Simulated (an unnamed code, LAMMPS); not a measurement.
# How settings change the result for amorphous polyacrylonitrile (as short chains C14N4H18) at 400 K (108 atoms), part 2 of 4

One fixed geometry of amorphous polyacrylonitrile (as short chains C14N4H18) at 400 K (108 atoms) is solved on a ladder of settings. A setting counts as converged where the r.m.s. difference of forces stays under 1 % of the r.m.s. force.

unnamed code; Kohn-Sham DFT, PBE+D4, PAW (set soft_2), plane waves.

The cell: 42 C, 12 N and 54 H. The network of contacts between molecules at the start is that of the classical potential that made the cell. The density was typed from a rule of thumb and may lie off the real one at this temperature. Only the Γ point is sampled in the main run, in a cell whose shortest periodic width is 10 Å.

So far. Step 4 (Functional RPBE+D4): Forces differ from the reference by 91 meV/Å r.m.s., 7.5 % of their size; the pressure by +0.51 GPa and the gap by +0.099 eV.

## Step 5: K-mesh 2×2×2

A denser mesh tests the sampling of the Brillouin zone.

This step: Kohn-Sham DFT, PBE+D4, PAW (set soft_2), plane waves (unnamed code).

Input file input.yaml:

```yaml
crystal:
  lattice:
    - [10.45608, 0.0, 0.0]
    - [0.0, 10.45608, 0.0]
    - [0.0, 0.0, 10.45608]
  atoms:
    [... the 108 atom lines of step 3 ...]
kpoints:
  mp_grid: { grid: [2, 2, 2] }
hamiltonian:
  xc: pbe
  dispersion: d4
scf:
  occupations: { method: fixed }
output:
  forces: true
  stress: true
  populations: true
  dos:
    method: { smearing: { sigma: 0.08 } }
    de: 0.1
    projected: { site_lists: { C: [C], H: [H], "N": ["N"] } }
  eigenvalues: true
```

Launch:

```bash
$ dft run input.yaml --threads 4 --pin off --max-ram 8192MiB --backend cpu --events-out ev --progress --plain --runs-dir out
```

What it wrote:

```text
[...]
Crystal: 108 atoms, lattice volume = 1143.159 Å³
Basis set: ecut = 420 eV, 22335 PW (Γ), exchange–correlation on 144×144×144 points (8 copies of the dense FFT grid, shifted against one another)
Bands: 249, of which v1, the nominal top of the filled ones, is band 141 counted from 1 (140 counted from 0)
Symmetry: 1 space group operations
[...]
k-points: 8
[...]
SCF iter   1: F=—  HF=-16003.763523 eV  |F-HF|=—  |Δ(HF+E_count)|=         —  Δρ=5.46e-3  dr2=5.00e-1  ethr=1.77e-3  ⟨swp⟩=5.0  Hψ=6949  notcnv=0  defer=830
[...]
SCF iter   9: F=—  HF=-16003.712920 eV  |F-HF|=—  |Δ(HF+E_count)|=   1.35e-6  Δρ=5.36e-6  dr2=3.51e-7  ethr=3.63e-9  ⟨swp⟩=2.0  Hψ=2289  notcnv=0  defer=845
SCF iter  10: F=-16003.712920 eV  HF=-16003.712920 eV  |F-HF|=4.25e-8  |Δ(HF+E_count)|=   1.11e-7  Δρ=2.53e-6  dr2=8.83e-8  ethr=3.55e-11  ⟨swp⟩=17.1  Hψ=14181  notcnv=0
SCF 1 converged in 10 iterations: F = -16003.712920 eV  dr2 = 8.83e-8
[...]
SCF converged after 10 iterations
Free energy (F): -16003.712920 eV
[...]
Internal energy: -16003.712920 eV  (E = F + TS)
E sigma→0 (E₀):  -16003.712920 eV
Fermi energy:    -1.721374 eV
[...]
Σ components = -16003.712920   (vs F -16003.712920, Δ=0.00e0)
--- Forces (eV/Å), atoms counted from 1 ---
  atom   1  C      1.03599935    -2.23847940    -0.50972020
  atom   2  C      0.18043505    -0.06135132     0.01981982
  atom   3  C      0.02685290    -0.27358798     1.46986748
  atom   4  C     -1.42096453    -0.69193896     1.08067469
[...]
atom 108  H      1.06571499     1.81549436     0.22937079
  max |Σ_I F_I| component: 2.10e-4 eV/Å
--- Stress (GPa, compression-positive) ---
        1.714844      -1.846563       0.796166
       -1.846564       4.255879       1.540473
        0.796166       1.540474       5.524942
  P = ⅓ Tr σ = 3.8319 GPa (38.319 kbar)
--- Band table (eV; the first three rows and the last of 8) ---
[...]
--- Löwdin populations: 108 sites ---
  site symbol       q [e]
     0      C      4.4325
     1      C      4.2362
     2      C      4.1016
[...]
107      H      0.8285
  spilling = 0.012500 (of n_electrons = 282.000000)
```

The job ended after 85 s (4 threads of Arm Neoverse V2, shared host; peak memory 5.8 GiB; 5.6 min of CPU time).

Forces differ from the reference by 3.6 meV/Å r.m.s., 0.29 % of their size, well within a tolerance of 1 %; the energy by -0.12 meV/atom and the gap by -0.045 eV. It took 85 s and 10 cycles; the reference's time can't be set against it, since the two runs asked for unlike analyses.

## Step 6: Support functions medium

The cell is solved in localised support functions.

This step: Kohn-Sham DFT, PBE+D4, PAW (set soft_2), localised support functions (medium) (unnamed code).

input.yaml, the sections that differ from step 5:

```yaml
kpoints:
  mp_grid: { grid: [1, 1, 1] }
scf:
  occupations: { method: fixed }
  eigensolver: { kind: { support_functions: { accuracy: medium } } }
  max_iter: 150
output:
  forces: true
  stress: true
  populations: true
  dos:
    method: { smearing: { sigma: 0.15 } }
    de: 0.1
    projected: { site_lists: { C: [C], H: [H], "N": ["N"] } }
  eigenvalues: true
# crystal, hamiltonian: as in step 5
```

What it wrote:

```text
Warning: scf.eigensolver.kind.support_functions: disabling space-group detection — the functions' gradient is summed over unrotated k-points, so no spatial operation reduces the k-mesh or symmetrises the density; time reversal is kept, so that k and −k are solved as one point where they differ and the mesh holds both, and exact exchange and, on two spinor components, a DFT+U term hold to it where the run has them: [...]
settings of this run that can trade accuracy for cost: scf.eigensolver.kind.support_functions [...]
[...]
Crystal: 108 atoms, lattice volume = 1143.159 Å³
Basis set: ecut = 420 eV, 22335 PW (Γ), exchange–correlation on 144×144×144 points (8 copies of the dense FFT grid, shifted against one another)
Bands: 170, of which v1, the nominal top of the filled ones, is band 141 counted from 1 (140 counted from 0)
Symmetry: 1 space group operations
k-points: 1
[...]
SCF iter   1: F=—  HF=-16035.936380 eV  |F-HF|=—  |Δ(HF+E_count)|=         —  Δρ=1.09e-1  dr2=1.53e2  ethr=1.00e-1
[...]
SCF iter  13: F=—  HF=-16004.092433 eV  |F-HF|=—  |Δ(HF+E_count)|=   6.24e-4  Δρ=1.59e-5  dr2=3.94e-6  ethr=3.49e-9  κ⁻¹=5.9e-5(r=7)
SCF iter  14: F=-16004.092936 eV  HF=-16004.092936 eV  |F-HF|=6.97e-8  |Δ(HF+E_count)|=   5.03e-4  Δρ=5.12e-6  dr2=6.53e-7  ethr=1.40e-9
SCF 1 converged in 14 iterations: F = -16004.099694 eV  dr2 = 6.53e-7
[...]
output.dos: on the support functions the solved levels are converged up to 6.570 eV from the Fermi level, so that the curves end at 5.707 eV, below the run's highest bands: a larger scf.n_extra_bands or scf.max_iter (beside forces or a stress its default or more) can extend them
SCF converged after 14 iterations
Stability not checked: this state was not tested for a lower state beside it, because the mixer in use, unlike msr1, does not test its closes by its own steps (another_mixer; see scf.mixing.algorithm and scf.lower_state_search)
Free energy (F): -16004.099694 eV
[...]
Internal energy: -16004.099694 eV  (E = F + TS)
E sigma→0 (E₀):  -16004.099694 eV
Fermi energy:    -1.730808 eV
[...]
Σ components = -16004.099694   (vs F -16004.099694, Δ=0.00e0)
--- Forces (eV/Å), atoms counted from 1 ---
  atom   1  C      1.03639815    -2.25404986    -0.50478727
  atom   2  C      0.17506901    -0.05593330     0.00735297
  atom   3  C      0.02536219    -0.27747250     1.47495225
  atom   4  C     -1.41131323    -0.68330744     1.09208208
[...]
atom 108  H      1.06696647     1.82297353     0.23188578
  max |Σ_I F_I| component: 3.78e-3 eV/Å
--- Stress (GPa, compression-positive) ---
        1.682180      -1.838675       0.784596
       -1.838675       4.222060       1.536335
        0.784600       1.536333       5.505516
  P = ⅓ Tr σ = 3.8033 GPa (38.033 kbar)
--- Band table (eV) ---
[...]
--- Löwdin populations: 108 sites ---
  site symbol       q [e]
     0      C      4.4323
     1      C      4.2361
     2      C      4.1016
[...]
107      H      0.8285
  spilling = 0.012493 (of n_electrons = 282.000000)
[...]
```

The job ended after 75 s (4 threads; peak memory 1.8 GiB; 4.8 min of CPU time).

The program notes that the band table was not solved further than the SCF left it and it switched symmetry off.

Keys that differ from the reference: support_functions.accuracy = "medium" and scf.max_iter = 150.

Forces differ from the reference by 6.5 meV/Å r.m.s., 0.53 % of their size, within a tolerance of 1 %; the energy by -3.7 meV/atom and the pressure by -0.032 GPa. It took 75 s and 14 cycles; the reference's time can't be set against it, since the two runs asked for unlike analyses.

## Step 7: Functional LDA (no dispersion)

LDA has no gradient correction and tends to overbind. Besides, the dispersion term is dropped.

This step: Kohn-Sham DFT, LDA, PAW (set soft_2), plane waves (unnamed code).

input.yaml, the sections that differ from step 6:

```yaml
hamiltonian:
  xc: lda
scf:
  occupations: { method: fixed }
output:
  forces: true
  stress: true
  populations: intrinsic
  dos:
    method: { smearing: { sigma: 0.15 } }
    de: 0.1
    projected: { site_lists: { C: [C], H: [H], "N": ["N"] } }
  eigenvalues: true
# crystal, kpoints: as in step 6
```

What it wrote:

```text
[...]
Crystal: 108 atoms, lattice volume = 1143.159 Å³
Basis set: ecut = 420 eV, 22335 PW (Γ)
Bands: 249, of which v1, the nominal top of the filled ones, is band 141 counted from 1 (140 counted from 0)
Symmetry: 1 space group operations
[...]
k-points: 1
[...]
SCF iter   1: F=—  HF=-15522.081085 eV  |F-HF|=—  |Δ(HF+E_count)|=         —  Δρ=8.54e-3  dr2=6.44e-1  ethr=1.77e-3  ⟨swp⟩=5.0  Hψ=867  notcnv=0  defer=104
[...]
SCF iter  10: F=—  HF=-15521.861714 eV  |F-HF|=—  |Δ(HF+E_count)|=   3.95e-7  Δρ=2.71e-6  dr2=1.28e-7  ethr=5.94e-10  ⟨swp⟩=2.0  Hψ=282  notcnv=0  defer=106
SCF iter  11: F=-15521.861715 eV  HF=-15521.861715 eV  |F-HF|=6.90e-9  |Δ(HF+E_count)|=   1.99e-7  Δρ=1.58e-6  dr2=4.08e-8  ethr=3.55e-11  ⟨swp⟩=17.0  Hψ=1713  notcnv=0
SCF 1 converged in 11 iterations: F = -15521.861715 eV  dr2 = 4.08e-8
[...]
SCF converged after 11 iterations
Free energy (F): -15521.861715 eV
[...]
Internal energy: -15521.861715 eV  (E = F + TS)
E sigma→0 (E₀):  -15521.861715 eV
Fermi energy:    -1.880294 eV
[...]
Σ components = -15521.861715   (vs F -15521.861715, Δ=0.00e0)
--- Forces (eV/Å), atoms counted from 1 ---
  atom   1  C      0.73047433    -1.70410766    -0.64930942
  atom   2  C      0.37087393    -0.19112044     0.55331469
  atom   3  C      0.19020830     0.04847368     1.06565625
  atom   4  C     -1.27187002    -0.51939448     1.05953340
[...]
atom 108  H      0.97099552     1.64066288     0.22266411
  max |Σ_I F_I| component: 1.39e-4 eV/Å
--- Stress (GPa, compression-positive) ---
       -0.312186      -1.817369       0.667505
       -1.817369       2.262736       1.393658
        0.667506       1.393658       3.201472
  P = ⅓ Tr σ = 1.7173 GPa (17.173 kbar)
--- Band table (eV) ---
[...]
--- intrinsic populations: 108 sites ---
  site symbol       q [e]
     0      C      4.5175
     1      C      4.2996
     2      C      4.1537
[...]
107      H      0.8290
  spilling = -0.000000 (of n_electrons = 282.000000)
```

Run time: 9.3 s. Hardware: 4 threads; peak memory 1 GiB.

Keys that differ from the reference: hamiltonian.dispersion removed and hamiltonian.xc = "lda".

Forces differ from the reference by 246 meV/Å r.m.s., 20 % of their size; the pressure by -2.1 GPa and the gap by -0.24 eV.

## Step 8: Dispersion D3(BJ)

One dispersion term is swapped for another; the reference holds D4. Such a term doesn't depend on the density, so the levels stay.

This step: Kohn-Sham DFT, PBE+D3(BJ), PAW (set soft_2), plane waves (unnamed code).

input.yaml, the sections that differ from step 7:

```yaml
hamiltonian:
  xc: pbe
  dispersion: d3bj
output:
  forces: true
  stress: true
  populations: true
  dos:
    method: { smearing: { sigma: 0.1 } }
    de: 0.1
    projected: { site_lists: { C: [C], H: [H], "N": ["N"] } }
  eigenvalues: true
# crystal, kpoints, scf: as in step 7
```

What it wrote:

```text
[...]
Crystal: 108 atoms, lattice volume = 1143.159 Å³
Basis set: ecut = 420 eV, 22335 PW (Γ), exchange–correlation on 144×144×144 points (8 copies of the dense FFT grid, shifted against one another)
Bands: 249, of which v1, the nominal top of the filled ones, is band 141 counted from 1 (140 counted from 0)
Symmetry: 1 space group operations
[...]
k-points: 1
[...]
SCF iter   1: F=—  HF=-16004.295312 eV  |F-HF|=—  |Δ(HF+E_count)|=         —  Δρ=5.46e-3  dr2=5.00e-1  ethr=1.77e-3  ⟨swp⟩=5.0  Hψ=867  notcnv=0  defer=104
[...]
SCF iter   9: F=—  HF=-16004.245115 eV  |F-HF|=—  |Δ(HF+E_count)|=   1.32e-6  Δρ=5.36e-6  dr2=3.50e-7  ethr=3.62e-9  ⟨swp⟩=2.0  Hψ=285  notcnv=0  defer=106
SCF iter  10: F=-16004.245115 eV  HF=-16004.245115 eV  |F-HF|=4.44e-8  |Δ(HF+E_count)|=   1.14e-7  Δρ=2.53e-6  dr2=8.87e-8  ethr=3.55e-11  ⟨swp⟩=17.0  Hψ=1780  notcnv=0
SCF 1 converged in 10 iterations: F = -16004.245115 eV  dr2 = 8.87e-8
[...]
SCF converged after 10 iterations
Free energy (F): -16004.245115 eV
[...]
Internal energy: -16004.245115 eV  (E = F + TS)
E sigma→0 (E₀):  -16004.245115 eV
Fermi energy:    -1.730481 eV
[...]
Σ components = -16004.245115   (vs F -16004.245115, Δ=0.00e0)
--- Forces (eV/Å), atoms counted from 1 ---
  atom   1  C      1.02971677    -2.25045590    -0.50894713
  atom   2  C      0.17595567    -0.06265622     0.01293195
  atom   3  C      0.02565784    -0.27374636     1.46532931
  atom   4  C     -1.42307291    -0.69358419     1.08946208
[...]
atom 108  H      1.06585548     1.81471288     0.23305347
  max |Σ_I F_I| component: 2.08e-4 eV/Å
--- Stress (GPa, compression-positive) ---
        1.623275      -1.846745       0.792288
       -1.846746       4.147186       1.537021
        0.792288       1.537022       5.436523
  P = ⅓ Tr σ = 3.7357 GPa (37.357 kbar)
--- Band table (eV) ---
[...]
--- Löwdin populations: 108 sites ---
  site symbol       q [e]
     0      C      4.4325
     1      C      4.2362
     2      C      4.1017
[...]
107      H      0.8285
  spilling = 0.012499 (of n_electrons = 282.000000)
```

It took 9.2 s on 4 threads; peak memory 1.1 GiB; 35 s of CPU time.

Forces differ from the reference by 2.4 meV/Å r.m.s., 0.20 % of their size; the pressure by -0.099 GPa.

(Part 2 of 4 ends here.)

[Logs are printed without paths, hosts, clocks, repeated set-up lines and the standing remarks that a program may print on its own settings, such as how far it seeks lower states.]

[Hosts, paths, dates, database ids (printed as entryN), source tags and the programs' standing remarks are cut or masked in the printed files.]
